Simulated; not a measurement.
**BaCS3 (built on the sites of a database entry of BaCO3): from the cell to its phonons**

Task: relax BaCS3 (built on the sites of a database entry of BaCO3), then find its harmonic phonons.

Method: DFT PBEsol, scalar-relativistic, plane waves, PAW.

Report form: the programs' logs are mostly left out.

The structure was built from a prototype and need not be the compound's stable phase.

### 1. The starting structure

The structure is trigonal, space group R3m (No. 160). The conventional cell has a = 5.684 Å, b = 5.684 Å, c = 9.515 Å, α = 90.00°, β = 90.00°, γ = 120.00°. Nearest to Ba lie 9 S at 2.91 to 3.02 Å and 3 C at 3.43 Å. C has 3 S at 1.36 Å and 3 Ba at 3.43 Å nearest. Nearest to S lie 1 C at 1.36 Å and 2 S at 2.36 Å and 3 Ba at 2.91 to 3.02 Å. Farther neighbours and most contacts between anions are not listed.

### 2. Coarse relaxation

The start is far from rest, so a relaxation with loose tolerances brings it close first.

Contents of input.yaml:

```yaml
crystal:
  lattice:
    - [2.84188, 1.64076, 3.17174]
    - [-2.84188, 1.64076, 3.17174]
    - [0.0, -3.28152, 3.17174]
  atoms:
    - { symbol: Ba, position: [0.02737796, 0.02737796, 0.02737796] }
    - { symbol: C, position: [0.46735411, 0.46735411, 0.46735411] }
    - { symbol: S, position: [0.18721907, 0.60302492, 0.60302492] }
    - { symbol: S, position: [0.60302492, 0.18721907, 0.60302492] }
    - { symbol: S, position: [0.60302492, 0.60302492, 0.18721907] }
kpoints:
  mp_grid: { grid: [6, 6, 6] }
hamiltonian:
  xc: pbesol
scf:
  occupations: { method: gaussian, width: 0.1 }
output:
  forces: true
  stress: true
  eigenvalues: true
relax:
  adjacent_minimum: "off"
  f_tol: 0.05
  max_steps: 80
  cell: { stress_tol: 0.5 }
```

Launch:

```
> dft run input.yaml --threads 8 --pin off --max-ram 14336MiB --backend cpu --events-out ev --progress --plain --runs-dir out
```

Run time: 35 s. Hardware: 8 threads of Arm Neoverse N1, shared host; peak memory 0.51 GiB; 4.1 min of CPU time.

The steps of the relaxation:

| step | energy less that of the first step (eV) | largest force component (eV/Å) | pressure (GPa) | volume (Å³) |
| --- | --- | --- | --- | --- |
| 1 | 0.0000 | 26.3025 | 77.98 | 88.74 |
| 2 | -7.8794 | 11.5364 | 33.33 | 100.01 |
| 3 | -10.7277 | 3.9808 | 10.80 | 109.41 |
| 4 | -11.2548 | 1.1108 | 3.18 | 112.18 |
| 5 | -11.0500 | 2.3439 | -0.58 | 113.09 |
| 6 | -11.3187 | 0.2642 | -0.94 | 114.63 |
| 7 | -11.3265 | 0.0771 | -0.25 | 113.56 |
| 8 | -11.3283 | 0.0767 | -0.08 | 113.15 |
| 9 | -11.3395 | 0.1596 | 0.65 | 110.23 |
| 10 | -11.3471 | 0.2669 | 1.52 | 106.11 |
| 11 | -11.3629 | 0.1248 | 0.67 | 108.28 |
| 12 | -11.3651 | 0.0326 | 0.24 | 109.24 |
| 13* | -11.3997 | 0.0387 | 0.58 | 109.24 |
| 14 | -11.4006 | 0.1207 | 0.15 | 110.15 |
| 15 | -11.3693 | 0.5893 | -1.28 | 113.58 |
| 16 | -11.4018 | 0.0080 | 0.03 | 110.62 |
| 17* | -11.4023 | 0.0080 | 0.03 | 110.62 |

Relaxation steps marked * repeat the geometry before them on a plane-wave basis chosen anew for their cell, so energy and pressure can jump there. Relaxation steps 5, 15 were tried and not accepted.

The run keeps the 6 symmetry operations that it works with, so distortions that break them were not tested.

| cell as run | before | after | change |
| --- | --- | --- | --- |
| a (Å) | 4.564 | 4.822 | +5.7 % |
| b (Å) | 4.564 | 4.822 | +5.7 % |
| c (Å) | 4.564 | 4.822 | +5.7 % |
| α (°) | 77.03 | 84.40 | +9.6 % |
| β (°) | 77.03 | 84.40 | +9.6 % |
| γ (°) | 77.03 | 84.40 | +9.6 % |
| volume (Å³/atom) | 17.75 | 22.12 | +24.7 % |

The atoms that moved most (Å, as changes of fractional coordinates times the final cell):

| atom | dx | dy | dz | length |
| --- | --- | --- | --- | --- |
| Ba1 | 0.000 | 0.000 | 0.709 | 0.709 |
| S5 | 0.000 | 0.156 | -0.188 | 0.244 |
| S4 | 0.135 | -0.078 | -0.188 | 0.244 |
| S3 | -0.135 | -0.078 | -0.188 | 0.244 |
| C2 | 0.000 | 0.000 | -0.144 | 0.144 |

Final coordinates:

```xyz
5
Lattice="3.2390 1.8701 3.0437 -3.2390 1.8701 3.0437 0.0000 -3.7401 3.0437" Properties=species:S:1:pos:R:3 pbc="T T T"
Ba    0.0000    0.0000    0.9592
C     0.0000    0.0000    4.1234
S    -1.4815   -0.8554    4.0523
S     1.4815   -0.8554    4.0523
S     0.0000    1.7107    4.0523
```

Numbers from this step:

```yaml
pressure: 0.03032 GPa
volume_per_atom: 22.12 Å³
gap_on_the_k_mesh: 0.6953 eV
direct_gap_on_mesh: 0.6953 eV
```

In this step the volume went from 17.75 to 22.12 Å³/atom.

### 3. Bringing the structure to rest

Harmonic phonons are second derivatives at a point where the forces vanish, and they are wanted at zero stress, so atoms and cell are relaxed first.

Contents of input.yaml:

```yaml
crystal:
  lattice:
    - [3.239024854, 1.8700518714, 3.0436693095]
    - [-3.239024854, 1.8700518714, 3.0436693095]
    - [0.0, -3.7401037428, 3.0436693095]
  atoms:
    - { symbol: Ba, position: [0.1050460309, 0.1050460309, 0.1050460309] }
    - { symbol: C, position: [0.4515785086, 0.4515785086, 0.4515785086] }
    - { symbol: S, position: [0.1388592677, 0.5962585864, 0.5962585864] }
    - { symbol: S, position: [0.5962585864, 0.1388592677, 0.5962585864] }
    - { symbol: S, position: [0.5962585864, 0.5962585864, 0.1388592677] }
kpoints:
  mp_grid: { grid: [6, 6, 6] }
hamiltonian:
  xc: pbesol
scf:
  occupations: { method: gaussian, width: 0.02 }
output:
  forces: true
  stress: true
  eigenvalues: true
  write_density: true
  write_potential: true
  elf: true
  volumetric_format: npy
relax:
  adjacent_minimum: "off"
  f_tol: 0.005
  max_steps: 80
  cell: { stress_tol: 0.05 }
```

Run time: 13 s. Hardware: 8 threads; peak memory 0.51 GiB; 92 s of CPU time.

Step by step:

| step | energy less that of the first step (eV) | largest force component (eV/Å) | pressure (GPa) | volume (Å³) |
| --- | --- | --- | --- | --- |
| 1 | 0.0000 | 0.0080 | 0.03 | 110.62 |
| 2 | 0.0001 | 0.0505 | 0.01 | 110.68 |
| 3 | 0.0000 | 0.0054 | 0.02 | 110.64 |
| 4 | 0.0000 | 0.0065 | 0.00 | 110.70 |
| 5 | 0.0000 | 0.0030 | -0.01 | 110.75 |
| 6* | 0.0000 | 0.0030 | -0.01 | 110.75 |

Relaxation steps marked * repeat the geometry before them on a plane-wave basis chosen anew for their cell, so energy and pressure can jump there. Relaxation step 2 was tried and not accepted.

The run keeps the 6 symmetry operations that it works with, so distortions that break them were not tested.

| conventional cell, symmetrised | before | after | change |
| --- | --- | --- | --- |
| a (Å) | 6.478 | 6.478 | +0.0 % |
| b (Å) | 6.478 | 6.478 | +0.0 % |
| c (Å) | 9.131 | 9.141 | +0.1 % |
| volume (Å³/atom) | 22.12 | 22.15 | +0.1 % |

This step gave:

```yaml
pressure: -0.005908 GPa
gap_on_the_k_mesh: 0.6904 eV
volume_per_atom: 22.15 Å³
direct_gap_on_mesh: 0.6904 eV
```

ELF in the ac plane of the cell as run, not the conventional one, at fractional y = 0.106, with atoms of Ba and S within 0.2 Å of it. It is the smooth field of the valence electrons, not physical close to the nuclei.

Ten even steps from '_' (0.02) to '@' (0.92), each cell a mean:
```
@@@@@@@@**....::--::____--%%
**%%##++::..==##%%##==..__--
..::::....++%%@@@@@@%%==..__
________--%%@@@@@@@@@@%%==__
______..++%%@@%%==**@@@@##::
________==%%@@++..==@@@@%%--
________--##%%##++%%@@@@##::
________..++##%%@@@@@@%%==..
==++==::__..++##%%%%%%++....
@@@@@@##--__..--==++--..::**
%%##%%@@##::______..__..++@@
==..::%%@@==__________::##@@
==__..##@@++__________::%%@@
##====%%@@==__________..**@@
```
Columns run along a (4.8 Å), rows up along c (4.8 Å). Atoms in or near the plane, at fractional coordinates: Ba at (0.11, 0.11), S at (0.60, 0.60).

Electrostatic potential energy in the ac plane of the cell as run, not the conventional one, at fractional y = 0.106, with atoms of Ba and S within 0.2 Å of it. With pseudopotentials it is smooth inside the atoms' cores, unlike the true potential.

Ten even steps from '_' (-35 eV) to '@' (10 eV), each cell a mean:
```
--::::==**%%@@@@@@@@@@@@%%**
##****##%%@@@@@@@@@@@@@@@@%%
@@%%%%@@@@@@@@%%%%%%@@@@@@@@
@@@@@@@@@@@@##==::==##@@@@@@
@@@@@@@@@@%%++....__==%%@@@@
@@@@@@@@@@%%==..::..::%%@@@@
@@@@@@@@@@@@**::....==%%@@@@
@@@@@@@@@@@@%%**==++##@@@@@@
%%##%%%%@@@@@@@@%%%%@@@@@@%%
======**%%@@@@@@@@@@@@@@%%**
..__..--**%%@@@@@@@@@@@@##==
______..==%%@@@@@@@@@@%%**::
________==##@@@@@@@@@@%%**::
______..==%%@@@@@@@@@@@@##--
```
Columns run along a (4.8 Å; values clipped at the 3rd and 97th percentile), rows up along c (4.8 Å). Atoms in or near the plane, at fractional coordinates: Ba at (0.11, 0.11), S at (0.60, 0.60).

Valence density in the ac plane of the cell as run, not the conventional one, at fractional y = 0.106, with atoms of Ba and S within 0.2 Å of it. It is the smooth field of the valence electrons, not physical close to the nuclei.

Ten even steps from '_' (0.0 e/Å³) to '@' (1.3 e/Å³), each cell a mean:
```
**%%%%**--..______________--
::----::..__......__________
__________..::--==--..______
__________::==##%%**==..____
__________::**%%**##**--____
__________::**##--**%%==..__
__________..==####%%##--..__
__________..::==****==::..__
......______....::::::..__..
++**++--..______________..--
@@@@@@##--______________::**
%%==**@@++..____________--%%
%%--==@@**..____________--%%
@@%%%%@@++..____________::**
```
Columns run along a (4.8 Å), rows up along c (4.8 Å). Atoms in or near the plane, at fractional coordinates: Ba at (0.11, 0.11), S at (0.60, 0.60).

In this step the volume went from 22.12 to 22.15 Å³/atom.

### 4. Tight relaxation

Phonons need a cell at rest on their own settings, so the relaxation is repeated with tight tolerances on forces and stress, using the mesh and the filling of the phonon run that follows.

Contents of input.yaml:

```yaml
crystal:
  lattice:
    - [3.2391249243, 1.870109647, 3.0470511762]
    - [-3.2391249243, 1.870109647, 3.0470511762]
    - [0.0, -3.740219294, 3.0470511762]
  atoms:
    - { symbol: Ba, position: [0.1057172755, 0.1057172755, 0.1057172755] }
    - { symbol: C, position: [0.4513643092, 0.4513643092, 0.4513643092] }
    - { symbol: S, position: [0.1386503153, 0.5961345399, 0.5961345399] }
    - { symbol: S, position: [0.5961345399, 0.1386503153, 0.5961345399] }
    - { symbol: S, position: [0.5961345399, 0.5961345399, 0.1386503153] }
kpoints:
  mp_grid: { grid: [6, 6, 6] }
hamiltonian:
  xc: pbesol
scf:
  occupations: { method: fixed }
output:
  forces: true
  stress: true
  eigenvalues: true
relax:
  adjacent_minimum: "off"
  f_tol: 0.001
  max_steps: 60
  cell: { stress_tol: 0.01 }
```

The job ended after 11 s (8 threads; peak memory 0.51 GiB; 76 s of CPU time).

Little changed from the start: no atom moved by 0.005 Å and no cell edge by 0.1 %.

Numbers from this step:

* pressure: -5.97e-4 GPa
* gap on the k-mesh: 0.6910 eV
* direct gap on mesh: 0.6910 eV

The largest force component left is 0.69 meV/Å and the pressure is -0.001 GPa, within the tolerances set. The cell now holds 22.15 Å³/atom.

### 5. Linear response at the zone centre

The zone centre comes first: it holds the modes that light can see, as far as symmetry allows. The response to a homogeneous field gives the Born charges and the dielectric tensor, and its change with displacement the Raman tensors.

Contents of input.yaml:

```yaml
crystal:
  lattice:
    - [3.2391003176, 1.8700954403, 3.0470884048]
    - [-3.2391003176, 1.8700954403, 3.0470884048]
    - [0.0, -3.7401908806, 3.0470884048]
  atoms:
    - { symbol: Ba, position: [0.1057154144, 0.1057154144, 0.1057154144] }
    - { symbol: C, position: [0.4513926755, 0.4513926755, 0.4513926755] }
    - { symbol: S, position: [0.1386536028, 0.5961196436, 0.5961196436] }
    - { symbol: S, position: [0.5961196436, 0.1386536028, 0.5961196436] }
    - { symbol: S, position: [0.5961196436, 0.5961196436, 0.1386536028] }
kpoints:
  mp_grid: { grid: [6, 6, 6] }
hamiltonian:
  xc: pbesol
scf:
  occupations: { method: fixed }
output:
  eigenvalues: true
phonons:
  method: dfpt
  dielectric: true
  rigid_motions: translations
  raman: true
```

It took 3.5 min on 8 threads; peak memory 2.4 GiB; 26 min of CPU time.

This step gave:

* sum-rule residual before enforcement: 5.30e-5 eV/Å²
* miss of the charge sum rule: 0.001944 e
* estimated error of the dielectric tensor: 0.02397
* estimated error of the Born charges: 0.01745 e
* point group: 3m
* highest optical mode at the zone centre (no LO-TO term): 906.2 cm⁻¹
* lowest optical zone-centre mode: 54.47 cm⁻¹
* mean high-frequency dielectric constant: 6.190
* largest Born charge (third of the trace): 2.928 e
* mean static dielectric constant: 16.09
* top of the zone-centre spectrum with the field: 940.6 cm⁻¹

Without the LO-TO term. Patterns of degenerate modes are one choice out of their space. The modes at Γ (shares of kinetic energy by element, %):

| mode | frequency (cm⁻¹) | symmetry | Ba % | C % | S % |
| --- | --- | --- | --- | --- | --- |
| 1 | 0.0 | acoustic | 56 | 5 | 39 |
| 2 | 0.0 | acoustic | 56 | 5 | 39 |
| 3 | 0.0 | acoustic | 56 | 5 | 39 |
| 4 | 54.5 | A1 | 44 | 5 | 51 |
| 5 | 107.6 | E | 35 | 6 | 58 |
| 6 | 107.6 | E | 35 | 6 | 58 |
| 7 | 123.2 | E | 8 | 2 | 90 |
| 8 | 123.2 | E | 8 | 2 | 90 |
| 9 | 129.5 | A2 | 0 | 0 | 100 |
| 10 | 300.9 | E | 1 | 4 | 95 |
| 11 | 300.9 | E | 1 | 4 | 95 |
| 12 | 489.3 | A1 | 0 | 72 | 28 |
| 13 | 524.5 | A1 | 0 | 19 | 81 |
| 14 | 906.2 | E | 0 | 83 | 17 |
| 15 | 906.2 | E | 0 | 83 | 17 |

Displacements in mode 4 (54.5 cm⁻¹), the largest set to 1:
```
Ba1  0.00  0.00  0.78
C2   0.00  0.00 -0.88
S3   0.01  0.01 -1.00
S4  -0.01  0.01 -1.00
S5   0.00 -0.01 -1.00
```

Displacements in mode 10 (300.9 cm⁻¹), the largest set to 1:
```
Ba1  0.00  0.10  0.00
C2   0.00  0.69  0.00
S3   1.00 -0.81  0.05
S4  -1.00 -0.81  0.05
S5   0.00  0.93 -0.10
```

Optical modes at the zone centre, without and with the macroscopic field of the longitudinal modes; each column is sorted by frequency, so a row need not hold one and the same mode. Modes with and without the field, by row:

| rank among optical modes | no field (cm⁻¹) | q along (1, 0, 0) (cm⁻¹) | q along (0, 0, 1) (cm⁻¹) |
| --- | --- | --- | --- |
| 1 | 54.5 | 54.5 | 107.6 |
| 2 | 107.6 | 107.6 | 107.6 |
| 3 | 107.6 | 121.2 | 118.2 |
| 4 | 123.2 | 123.2 | 123.2 |
| 5 | 123.2 | 129.5 | 123.2 |
| 6 | 129.5 | 144.1 | 129.5 |
| 7 | 300.9 | 300.9 | 300.9 |
| 8 | 300.9 | 301.9 | 300.9 |
| 9 | 489.3 | 489.3 | 491.5 |
| 10 | 524.5 | 524.5 | 527.6 |
| 11 | 906.2 | 906.2 | 906.2 |
| 12 | 906.2 | 940.6 | 906.2 |

Born charge (rows field, columns displacement) (e), principal values of the symmetric part by kind of site:

| atom | atoms with these values | low | middle | high | mean |
| --- | --- | --- | --- | --- | --- |
| Ba1 | 1 | 2.68 | 3.05 | 3.05 | 2.93 |
| C2 | 1 | -0.96 | 2.84 | 2.84 | 1.57 |
| S3 | 3 | -2.70 | -1.25 | -0.55 | -1.50 |

In full for C2:

```
 2.84  0.00  0.00
 0.00  2.84  0.00
 0.00  0.00 -0.96
```

High-frequency dielectric tensor:

```
7.01 0.00 0.00
0.00 7.01 0.00
0.00 0.00 4.54
```

Static dielectric tensor (ions relaxed, fixed cell):

```
13.21  0.00  0.00
 0.00 13.21  0.00
 0.00  0.00 21.85
```

Transverse modes. Infrared lines, with heights relative to the strongest:

| position (cm⁻¹) | label | relative intensity |
| --- | --- | --- |
| 54 | A1 | 5.8 |
| 108 | E | 14 |
| 123 | E | 1.3 |
| 130 | A2 | 0.0 |
| 301 | E | 1.0 |
| 489 | A1 | 1.2 |
| 525 | A1 | 1.5 |
| 906 | E | 100 |

Activity x (w_L - w)^4 (n + 1)/w, 532 nm, 300 K; the tensors are static ones, while 532 nm light lies above the computed direct gap, where resonance would change the heights; modes without the macroscopic field alone. Raman lines, with heights relative to the strongest:

| position (cm⁻¹) | label | relative intensity |
| --- | --- | --- |
| 54 | A1 | 2.2 |
| 108 | E | 70 |
| 123 | E | 100 |
| 130 | A2 | 0.0 |
| 301 | E | 22 |
| 489 | A1 | 21 |
| 525 | A1 | 8.6 |
| 906 | E | 6.0 |

Static second-order susceptibility (pm/V), twice the coefficient d of second-harmonic generation. Second order susceptibility, by row:

| field along | xx | yy | zz | yz | xz | xy |
| --- | --- | --- | --- | --- | --- | --- |
| x | 0 | 0 | 0 | 0 | -81.87 | -121.7 |
| y | -121.7 | 121.7 | 0 | -81.87 | 0 | 0 |
| z | -81.87 | -81.87 | -22.22 | 0 | 0 | 0 |

Before it was imposed, the acoustic sum rule was missed by 5.3e-5 eV/Å² and the charge sum rule by 0.0019 e. Small misses are needed for a sound result but don't prove that mesh and cutoff are converged. The lowest optical mode is real, 54.5 cm⁻¹.

The log warns of the k mesh: “the force constants stand on the 6×6×6 k-mesh, whose period is 12.65 times the interband length at k = (-0.5000, -0.5000, -0.5000), direct gap 0.691 eV, under 14: take them and everything formed from them as unconverged”.

(Part 1 of 2 ends here.)

[Logs are printed without paths, hosts, clocks, repeated set-up lines and the standing remarks that a program may print on its own settings, such as how far it seeks lower states.]

[Hosts, paths, dates, database ids (printed as entryN), source tags and the programs' standing remarks are cut or masked in the printed files.]
